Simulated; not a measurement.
# WS2 (1T sheet): Hubbard U and Hund's J by constrained RPA

Aim: U, U′ and J for the W t2g shell of WS2 (1T sheet).

Program: an electronic-structure code. Level of theory: non-magnetic PBE, then constrained RPA, plane waves, PAW. Results are calculated unless marked as measured.

**1. The structure**

The cell holds 3 atoms: 1 W and 2 S. Its edges and angles: a = 3.205 Å, b = 3.205 Å, c = 29.617 Å, α = 90.0°, β = 90.0°, γ = 120.0°. Vacuum lies along c.

The structure was relaxed with PBE. The structure was generated from a model, not taken from a measurement. The runs that relaxed it are not among those shown. The program's search for lower electronic states was switched off, so nothing shows that the state found is the lowest. Spin-orbit coupling is left out unless a step names it. The default PAW set here is soft_2. Its files were made with PBE. The Coulomb interaction is cut off across the vacuum.

**2. PBE bands and orbital weights**

This step: DFT, PBE, plane waves, PAW.

The input, input.yaml:

```yaml
crystal:
  lattice:
    - [0.0, 2.26637089, 2.26637089]
    - [2.26637089, -2.26637089, 0.0]
    - [17.09949059, 17.09949059, -17.09949059]
  atoms:
    - { symbol: W, position: [0.0, 0.0, 0.3192165679] }
    - { symbol: S, position: [0.3333333333, 0.6666666667, 0.3725653764] }
    - { symbol: S, position: [0.6666666667, 0.3333333333, 0.2658677593] }
  periodic: [true, true, false]
kpoints:
  mp_grid: { grid: [9, 9, 1] }
  band_path:
    path:
      - [0.0, 0.0, 0.0]
      - [0.5, 0.0, 0.0]
      - [0.33333333, 0.33333333, 0.0]
      - [0.0, 0.0, 0.0]
    npoints: 10
hamiltonian:
  xc: pbe
scf:
  occupations: { method: gaussian, width: 0.08 }
  n_extra_bands: 19
  max_iter: 150
  lower_state_search: "off"
output:
  eigenvalues: true
  forces: true
  stress: true
  fatbands: true
  write_density: true
  write_potential: true
  elf: true
  volumetric_format: npy
```

The run is started by

```sh
$ dft run input.yaml --threads 8 --pin off --max-ram 14745MiB --backend cpu --events-out ev --progress --plain --runs-dir out
```

Numbers of over 12 decimals in the logs are rounded to 6 here.

Log:

```text
scf.n_extra_bands = 19 over 13 filled bands (N_el = 26.0): the run solves 32 bands
Engine: dft, aarch64-unknown-linux-gnu
Pseudopotentials: kind: paw
Pseudopotential: W, paw, valence charge 14, recommended cutoff 420 eV (normal), W.paw
Pseudopotential: S, paw, valence charge 6, recommended cutoff 420 eV (normal), S.paw
Functional definition: PBE
  parameter kappa = 0.804
  parameter beta = 0.066725
  exchange = pbe_x(kappa = kappa, mu = beta*pi^2/3)
  correlation = pbe_c(beta = beta)
Crystal: 3 atoms, lattice volume = 263.491 Å³
Basis set: ecut = 420 eV, 5211 PW (Γ), exchange–correlation on 48×48×400 points (8 copies of the dense FFT grid, shifted against one another)
Bands: 32, of which v1, the nominal top of the filled ones, is band 13 counted from 1 (12 counted from 0)
Symmetry: 12 space group operations
Space group: P-3m1 (ITA 164), of the structure as read, at distance tolerance 6.4e-5 Å
k-points: 12 of 81
Non-local potential: W, projectors of the file, l = 0: 3, l = 1: 2, l = 2: 2, l = 3: 1
Non-local potential: S, projectors of the file, l = 0: 2, l = 1: 2, l = 2: 2
PAW form: soft (Blöchl's): semilocal exchange-correlation on the pseudo side does not see the compensation charge
PAW one-centre angular grid: W, 590 points (default); XC on 64 Gauss nodes
PAW one-centre angular grid: S, 110 points (default); XC on 64 Gauss nodes
Initial density: superposition of atomic densities (neutral atoms: chi_scale 0, normalization atom), corrected by the library's trained network
Initial wavefunctions: pseudopotential atomic-orbital guess
Functional: x = pbe(κ = 0.804, μ = 0.219515), c = pbe(β = 0.066725)
SCF iter   1: F=—  HF=-12190.545642 eV  |F-HF|=—  |Δ(HF+E_count)|=         —  Δρ=2.08e-3  dr2=8.94e-3  ethr=1.77e-3  ⟨swp⟩=12.7  Hψ=3402  notcnv=0  defer=92
preconditioner: auto → LDOS  [insulator: Δε(μ)=0.283 eV  Ē_g=13.732 eV  σ=0.080 eV  W_gap=0.99  n_scr=16 (ndim 8)  ℏωp=9.7 eV  f_vac=0.762  D(μ)=0.14/eV (n_scr^D=2)  ε∞_Penn≈1.5  β→1.0]
SCF iter   2: F=—  HF=-12190.548452 eV  |F-HF|=—  |Δ(HF+E_count)|=   2.81e-3  Δρ=8.89e-4  dr2=4.62e-3  ethr=3.44e-5  ⟨swp⟩=3.2  Hψ=820  notcnv=0  defer=155
SCF iter   3: F=—  HF=-12190.547396 eV  |F-HF|=—  |Δ(HF+E_count)|=   1.06e-3  Δρ=2.26e-4  dr2=5.29e-4  ethr=1.78e-5  ⟨swp⟩=3.3  Hψ=450  notcnv=0  defer=155
SCF iter   4: F=—  HF=-12190.547375 eV  |F-HF|=—  |Δ(HF+E_count)|=   2.07e-5  Δρ=7.86e-5  dr2=1.55e-5  ethr=2.04e-6  ⟨swp⟩=3.4  Hψ=475  notcnv=0  defer=155
SCF iter   5: F=—  HF=-12190.547221 eV  |F-HF|=—  |Δ(HF+E_count)|=   1.54e-4  Δρ=1.82e-5  dr2=7.53e-7  ethr=5.96e-8  ⟨swp⟩=3.6  Hψ=542  notcnv=0  defer=155
SCF iter   6: F=-12190.547222 eV  HF=-12190.547222 eV  |F-HF|=1.42e-7  |Δ(HF+E_count)|=   4.68e-7  Δρ=4.91e-6  dr2=3.93e-8  ethr=3.85e-10  ⟨swp⟩=34.3  Hψ=5559  notcnv=0
SCF 1 converged in 6 iterations: F = -12190.547222 eV  dr2 = 3.93e-8
  greatest PAW one-centre occupation: 1.000 electrons in one spin orbital (limit 2), on the W atom at site 0 (counted from 0), in its partial waves of l = 0
NSCF: frozen V_eff on 31 k-points
WARN: The input density's exchange-correlation potential varies sharply where the density is thin. Do not read a vacuum level from v_tot or v_xc, or from such a field of the output density. On a cell that repeats whose density bears no net charge and no dipole along the vacuum's axis use v_es (v_loc + v_h of the components); under efield.dipole_correction with no amplitude use v_es + v_field, which holds any external [...]
SCF converged after 6 iterations
Free energy (F): -12190.547222 eV
Harris-Foulkes:  -12190.547222 eV  (|F-HF|=1.42e-7)
Internal energy: -12190.546799 eV  (E = F + TS)
E sigma→0 (E₀):  -12190.547011 eV
Entropy (-TS):   -0.000422 eV (-0.141 meV/atom)
Fermi energy:    -4.949341 eV
--- Per-component energies (eV) ---
  E_band       = -622.403936
  E_kinetic    = 664.264341
  E_local      = -42578.617231  (includes V_loc(G=0)·N_el)
  E_nonlocal   = 57.540652
  E_hartree    = 20891.472887
  E_xc         = -461.007698
  E_vxc        = -413.481946  (∫ρ·V_xc dr)
  E_paw        = -9763.092719  (= ΣΔE_a)
  E_vpaw       = -135.064908  (= ΣTr[D̂ρ^β])
  E_aug_tail   = -0.000057  (compensation charges beyond the density's cutoff)
  E_ewald      = 18998.893027
  E_smearing   = -0.000422  (= −TS)
  E_closure    = -0.000000  (closes the sum)
  Σ components = -12190.547222   (vs F -12190.547222, Δ=0.00e0)
--- Forces (eV/Å), atoms counted from 1 ---
  atom   1  W      0.00000000     0.00000000     0.00000000
  atom   2  S      0.00273680     0.00273680    -0.00273680
  atom   3  S     -0.00273680    -0.00273680     0.00273680
  max |Σ_I F_I| component: 5.64e-18 eV/Å
--- 2D stress c σ (N/m, compression-positive) ---
       -0.004222       0.002111      -0.002111
        0.002111      -0.004222      -0.002111
       -0.002111      -0.002111      -0.004222
  P = ½ c Tr σ = -0.0063 N/m
--- Band table (eV; the first three rows and the last of 12) ---
  k-point 0: bands = [... 9 lower, -8.1144, -5.7571, -5.6772, -5.6772, -5.4384, -5.4384, -1.5025 (-1.5025°), -1.5025 (-1.5025°), ... 15 higher]
  k-point 1: bands = [... 9 lower, -7.6697, -7.0747, -6.4924, -5.8237, -4.7953, -4.6332, -2.0308, -1.5630 (-1.5630°), ... 15 higher]
  k-point 2: bands = [... 9 lower, -8.7945, -7.4036, -7.0370, -6.2577, -4.3211, -4.0469, -2.1934, -1.5023, ... 15 higher]
  k-point 11: bands = [... 9 lower, -9.0485, -9.0485, -8.9229, -4.2184, -4.2184, -4.0133, -1.2451, -1.2451, ... 15 higher]
  ° read free of the cell's end (the report's vacuum.weakly_bound_levels)
```

Wall time 3.1 s (8 threads of Arm Neoverse V2, shared host); peak memory 0.71 GiB.

Electronic bands along the path, in eV, zero at the Fermi level:

| point | band 10 | band 11 | band 12 | band 13 | band 14 | band 15 | band 16 | band 17 |
| --- | --- | --- | --- | --- | --- | --- | --- | --- |
| Γ | -3.17 | -0.81 | -0.73 | -0.73 | -0.49 | -0.49 | 3.45 | 3.45 |
| halfway | -3.86 | -2.53 | -2.13 | -1.47 | 0.77 | 1.00 | 2.91 | 3.50 |
| M | -4.23 | -3.13 | -2.12 | -1.89 | 1.68 | 2.37 | 3.84 | 4.13 |
| halfway | -4.35 | -3.93 | -3.25 | -0.66 | 1.42 | 1.91 | 3.06 | 4.31 |
| K | -4.10 | -4.10 | -3.97 | 0.73 | 0.73 | 0.94 | 3.70 | 3.70 |
| halfway | -3.71 | -3.58 | -2.35 | -0.62 | 0.11 | 1.56 | 2.64 | 3.72 |
| Γ | -3.17 | -0.81 | -0.73 | -0.73 | -0.49 | -0.49 | 3.45 | 3.45 |

Of the projections kept (W 5d, S 3p), the largest for each band there; the rest of the weight can lie on other orbitals:

| point | band 10 | band 11 | band 12 | band 13 | band 14 | band 15 | band 16 | band 17 |
| --- | --- | --- | --- | --- | --- | --- | --- | --- |
| Γ | S 3p 0.98 | W 5d 0.61 | W 5d 0.95 | W 5d 0.95 | S 3p 0.98 | S 3p 0.98 | S 3p 0.60 | S 3p 0.60 |
| M | W 5d 0.50 | S 3p 0.94 | W 5d 0.66 | S 3p 0.97 | W 5d 1.00 | W 5d 0.79 | S 3p 0.50 | S 3p 0.17 |
| K | S 3p 0.62 | S 3p 0.62 | S 3p 0.97 | W 5d 0.63 | W 5d 0.63 | W 5d 0.81 | W 5d 0.47 | W 5d 0.47 |
| Γ | S 3p 0.98 | W 5d 0.61 | W 5d 0.95 | W 5d 0.95 | S 3p 0.98 | S 3p 0.98 | S 3p 0.60 | S 3p 0.60 |

ELF in the ca plane at fractional y = 0.333, with atoms of S within 0.2 Å of it. It is the smooth field of the valence electrons, not physical close to the nuclei.

Values, 5 rows by 16 columns, each cell a mean:
```
0.00 0.00 0.00 0.00 0.02 0.34 0.83 0.74 0.48 0.23 0.32 0.18 0.02 0.00 0.00 0.00
0.00 0.00 0.00 0.00 0.05 0.53 0.91 0.29 0.56 0.17 0.06 0.02 0.00 0.00 0.00 0.00
0.00 0.00 0.00 0.00 0.02 0.36 0.83 0.74 0.48 0.23 0.32 0.18 0.03 0.00 0.00 0.00
0.00 0.00 0.00 0.00 0.00 0.04 0.26 0.44 0.26 0.30 0.73 0.59 0.13 0.01 0.00 0.00
0.00 0.00 0.00 0.00 0.00 0.03 0.23 0.42 0.26 0.31 0.75 0.61 0.14 0.01 0.00 0.00
```
Columns run along c (16.0 Å, from fractional 0.02 to 0.56 of the cell), rows up along a (3.2 Å). Atoms in or near the plane, at fractional coordinates: S at (0.27, 0.67).

Valence density in the ca plane at fractional y = 0.333, with atoms of S within 0.2 Å of it. It is the smooth field of the valence electrons, not physical close to the nuclei.

Ten even steps from '0' (0.0 e/Å³) to '9' (1.1 e/Å³), each cell a mean:
```
00000000000000000146875332222210000000000000
00000000000000000389897421111000000000000000
00000000000000001498388421100000000000000000
00000000000000000379897421111100000000000000
00000000000000000135765332222210000000000000
00000000000000000012233455445431000000000000
00000000000000000001122587556531000000000000
00000000000000000012333455444421000000000000
```
Columns run along c (16.0 Å, from fractional 0.02 to 0.56 of the cell), rows up along a (3.2 Å). Atoms in or near the plane, at fractional coordinates: S at (0.27, 0.67).

**3. Constrained RPA: W t2g + anion p, bands v7 to c2, 6×6×1 mesh, medium accuracy**

Constrained RPA screens the interaction with every transition except those inside the target bands, which a later many-body model would treat itself.

This step: constrained RPA on PBE, plane waves, PAW.

input.yaml, the sections that differ from step 2:

```yaml
kpoints:
  mp_grid: { grid: [9, 9, 1] }
output:
  crpa:
    kmesh: [6, 6, 1]
    target_bands: [v7, c2]
    projections:
      - { species: W, l: d, shell: 5, orbitals: [dxz, dyz, dxy] }
      - { species: S, l: p, shell: 3 }
  local_orbitals:
    kmesh: [12, 12, 1]
    orbitals:
      - { species: W, l: d, shell: 5, orbitals: [dxz, dyz, dxy] }
      - { species: S, l: p, shell: 3 }
    window: { bands: [v7, c2] }
    seedname: lo
# crystal, hamiltonian, scf: as in step 2
```

Log:

```text
[...]
Crystal: 3 atoms, lattice volume = 263.491 Å³
Basis set: ecut = 420 eV, 5211 PW (Γ)
Bands: 32, of which v1, the nominal top of the filled ones, is band 13 counted from 1 (12 counted from 0)
Symmetry: 12 space group operations
[...]
k-points: 12 of 81
[...]
SCF iter   1: F=—  HF=-12190.545570 eV  |F-HF|=—  |Δ(HF+E_count)|=         —  Δρ=2.08e-3  dr2=8.94e-3  ethr=1.77e-3  ⟨swp⟩=12.7  Hψ=3401  notcnv=0  defer=92
[...]
SCF iter   6: F=-12190.547282 eV  HF=-12190.547282 eV  |F-HF|=4.49e-8  |Δ(HF+E_count)|=   2.92e-7  Δρ=4.96e-6  dr2=4.13e-8  ethr=3.85e-10  ⟨swp⟩=21.4  Hψ=3765  notcnv=0
SCF 1 converged in 6 iterations: F = -12190.547282 eV  dr2 = 4.13e-8
[...]
NSCF: frozen V_eff on 22 k-points
[...]
cRPA screening: q 1/36
cRPA screening: q 2/36
cRPA screening: q 6/36 (q-point 3)
cRPA screening: q 10/36 (q-point 4)
cRPA screening: q 12/36 (q-point 8)
cRPA screening: q 14/36 (q-point 9)
cRPA screening: q 18/36 (q-point 10)
cRPA screening: q 22/36 (q-point 11)
cRPA screening: q 26/36 (q-point 12)
cRPA screening: q 28/36 (q-point 15)
cRPA screening: q 30/36 (q-point 16)
cRPA screening: q 34/36 (q-point 17)
cRPA screening: q 36/36 (q-point 22)
SCF converged after 6 iterations
Free energy (F): -12190.547282 eV
[...]
Internal energy: -12190.546859 eV  (E = F + TS)
E sigma→0 (E₀):  -12190.547070 eV
Entropy (-TS):   -0.000422 eV (-0.141 meV/atom)
Fermi energy:    -4.949164 eV
[...]
--- Band table (eV; the first three rows and the last of 12) ---
  k-point 0: bands = [... 9 lower, -8.1142, -5.7569, -5.6771, -5.6771, -5.4382, -5.4382, -1.5023, -1.5023, ... 15 higher]
  k-point 1: bands = [... 9 lower, -7.6696, -7.0745, -6.4923, -5.8235, -4.7952, -4.6331, -2.0306, -1.5629, ... 15 higher]
  k-point 2: bands = [... 9 lower, -8.7943, -7.4035, -7.0368, -6.2575, -4.3210, -4.0467, -2.1931, -1.5021, ... 15 higher]
  k-point 11: bands = [... 9 lower, -9.0484, -9.0484, -8.9227, -4.2182, -4.2182, -4.0131, -1.2449, -1.2449, ... 15 higher]
  the weakly bound empty levels are not read free of the cell's end (no_gap_told)
--- cRPA (band scheme, projected local orbitals): target bands 7..15 (1-based), 9 Wannier function(s), 6×6×1 mesh, 30 bands' worth read of 35 solved, ecut_chi 136.0 eV, v(q+G=0) probe_charge, pair densities all_electron ---
  χ-basis size per q: N_G = 855..981
  window electrons = 14.0000, filled by tetrahedron_uncorrected; constrained ε̄⁻¹(q = 0, 0) head = 0.675209; min gauge Gram eig = 0.3911
  Kanamori averages over each shell's own Wannier functions (sites counted from 0, functions from 1):
  Each shell's averages of U are screened by what lies outside the whole window alone: parameters of one model of all the shells.
    Site 0, 5D, 3 of 5 d orbitals (Wannier functions 1, 2, 3; wannier90's mr 2, 3, 5):
      screened: U = 4.4306 eV, U' = 3.6483 eV, J = 0.3635 eV
      screened, to within: U = 7.8e-3 eV, U' = 7.8e-3 eV, J = 5.6e-4 eV
      bare: V = 12.3680 eV, V' = 11.3025 eV, J = 0.4969 eV
    Site 1, 3P, 3 of 3 p orbitals (Wannier functions 4, 5, 6; wannier90's mr 1, 2, 3):
      screened: U = 4.6506 eV, U' = 3.7311 eV, J = 0.3690 eV
      screened, to within: U = 8.3e-3 eV, U' = 8.3e-3 eV, J = 7.1e-4 eV
      bare: V = 11.6739 eV, V' = 10.1638 eV, J = 0.5976 eV
    Site 2, 3P, 3 of 3 p orbitals (Wannier functions 7, 8, 9; wannier90's mr 1, 2, 3):
      screened: U = 4.6506 eV, U' = 3.7311 eV, J = 0.3690 eV
      screened, to within: U = 8.3e-3 eV, U' = 8.3e-3 eV, J = 7.1e-4 eV
      bare: V = 11.6739 eV, V' = 10.1638 eV, J = 0.5976 eV
  Hermiticity witness max|P − P†| over intra, direct and exchange elements: 8.88e-15 eV (screened), 1.78e-15 eV (bare)
  Reality witness max|Im| over intra, direct and exchange elements: 2.66e-12 eV (screened), 8.90e-12 eV (bare)
```

Elapsed: 1.9 min, on 8 threads; peak memory 2.4 GiB; 14 min of CPU time.

This step gave:

```
U                                                 : 4.431 eV
U prime (inter-orbital)                           : 3.648 eV
J                                                 : 0.3635 eV
bare V                                            : 12.37 eV
bare J                                            : 0.4969 eV
stated bound on U                                 : 0.007784 eV
U over bare V                                     : 0.3582
electrons in the window                           : 14.00
head of the constrained inverse dielectric matrix : 0.6752
least eigenvalue of the projection's overlap      : 0.3911
target functions                                  : 9
bands in the sums                                 : 30
r.m.s. miss of the model bands                    : 0.002191 eV
width of the target bands                         : 9.853 eV
weight of the projected orbitals in the window    : 0.9383
```

On the W t2g shell, screening brings the on-site interaction from 12.4 eV down to U = 4.43 eV.

Kanamori averages over each shell's functions. Crpa shells, by row:

| site | element | shell | orbitals | U (eV) | U' (eV) | J (eV) | bare V (eV) | bare V' (eV) | bare J (eV) | bound on U (eV) |
| --- | --- | --- | --- | --- | --- | --- | --- | --- | --- | --- |
| 1 | W | 5D | 3 | 4.431 | 3.648 | 0.3635 | 12.37 | 11.3 | 0.4969 | 0.007784 |
| 2 | S | 3P | 3 | 4.651 | 3.731 | 0.369 | 11.67 | 10.16 | 0.5976 | 0.008272 |
| 3 | S | 3P | 3 | 4.651 | 3.731 | 0.369 | 11.67 | 10.16 | 0.5976 | 0.008272 |

Projected local orbitals of the target window. Electronic bands along the path, in eV, zero at the Fermi level; # counts the bands kept:

| point | #4 | #5 | #6 | #7 | #8 | #9 |
| --- | --- | --- | --- | --- | --- | --- |
| Γ | -3.17 | -0.81 | -0.73 | -0.73 | -0.49 | -0.49 |
| halfway | -3.86 | -2.53 | -2.13 | -1.47 | 0.77 | 1.00 |
| M | -4.23 | -3.13 | -2.12 | -1.89 | 1.68 | 2.37 |
| halfway | -4.35 | -3.93 | -3.25 | -0.66 | 1.42 | 1.91 |
| K | -4.10 | -4.10 | -3.97 | 0.73 | 0.73 | 0.94 |
| halfway | -3.71 | -3.58 | -2.35 | -0.62 | 0.11 | 1.56 |
| Γ | -3.17 | -0.81 | -0.73 | -0.73 | -0.49 | -0.49 |

The same for Kohn-Sham, solved directly:

| point | #4 | #5 | #6 | #7 | #8 | #9 |
| --- | --- | --- | --- | --- | --- | --- |
| Γ | -3.17 | -0.81 | -0.73 | -0.73 | -0.49 | -0.49 |
| M | -4.23 | -3.13 | -2.12 | -1.89 | 1.68 | 2.37 |
| K | -4.10 | -4.10 | -3.97 | 0.73 | 0.73 | 0.94 |
| Γ | -3.17 | -0.81 | -0.73 | -0.73 | -0.49 | -0.49 |

The first set of electronic bands as a text plot (rows in eV):

```
    2.2 |                 *********          *******
    1.8 |               ********** **               **
    1.3 |           ******        ******   **
    0.9 |       ******                *****           ***
    0.5 |     ****                      *  **            **
    0.1 |   **                        **     ****************
   -0.3 |***                        **            **         ****
   -0.7 |*****                    **                *************
   -1.1 | **  ****              **                           ***
   -1.5 |   **    ****        **                           **
   -1.9 |   ******************                        *******
   -2.4 |     ******          *                     **
   -2.8 |   ****    **         *                  **     *******
   -3.2 |***          ***************          ***    ***       *
   -3.6 |       **                *  ***   ****     *****
   -4.0 |*****************         *    *****     **     ********
   -4.4 | **      **      **************   *******    ***    ***
   -4.8 |   ****      ******   ******        **   **       **
   -5.2 |       ******      ***      ***   **       **   **
   -5.6 |             *******************    ************
   -6.0 |         ****                  *****  ***    ***
   -6.5 |     ****    **              **   ****          **
   -6.9 |*****          **         ***                     ******
   -7.3 |                 *********
         Γ                   M           K                      Γ
```

Onsite levels, by row:

| orbital | level less Fermi level (eV) |
| --- | --- |
| W1 dxz | -1.096 |
| W1 dyz | -1.096 |
| W1 dxy | -1.096 |
| S2 pz | -3.642 |
| S2 px | -3.642 |
| S2 py | -3.642 |
| S3 pz | -3.642 |
| S3 px | -3.642 |
| S3 py | -3.642 |

Largest distinct elements between sites. Hoppings, by row:

| from | to | cell | distance (Å) | t (eV) |
| --- | --- | --- | --- | --- |
| W1 dyz | S2 py | -1 -1 0 | 2.433 | 1.164 |
| S3 pz | S2 pz | -1 -1 0 | 4.867 | 0.9381 |
| W1 dxz | W1 dxz | 1 1 0 | 3.205 | -0.9074 |
| W1 dxy | W1 dyz | -1 -1 0 | 3.205 | 0.3043 |
| S2 pz | S2 pz | 1 1 0 | 3.205 | 0.2922 |
| S2 pz | S2 px | -1 -1 0 | 3.205 | 0.2842 |
| W1 dyz | W1 dyz | 1 1 0 | 3.205 | 0.2352 |
| S2 px | S3 px | -1 0 0 | 3.662 | 0.2316 |
| S3 pz | S3 px | -1 -1 0 | 3.205 | 0.2229 |
| S3 py | S2 py | 1 1 0 | 4.867 | -0.1232 |
| W1 dxz | W1 dxz | 2 2 0 | 6.41 | 0.1205 |
| S2 py | S3 px | -1 0 0 | 3.662 | -0.1109 |

(Part 1 of 2 ends here.)

[Paths, hosts, dates, memory and timing lines, banners, echoed tables and standing remarks are left out of the program output.]

[Logs are printed without paths, hosts, clocks, repeated set-up lines and the standing remarks that a program may print on its own settings, such as how far it seeks lower states.]

[Runs of the session that timed out or met a known fault of the program may be left out.]

[Hosts, paths, dates, database ids (printed as entryN), source tags and the programs' standing remarks are cut or masked in the printed files.]
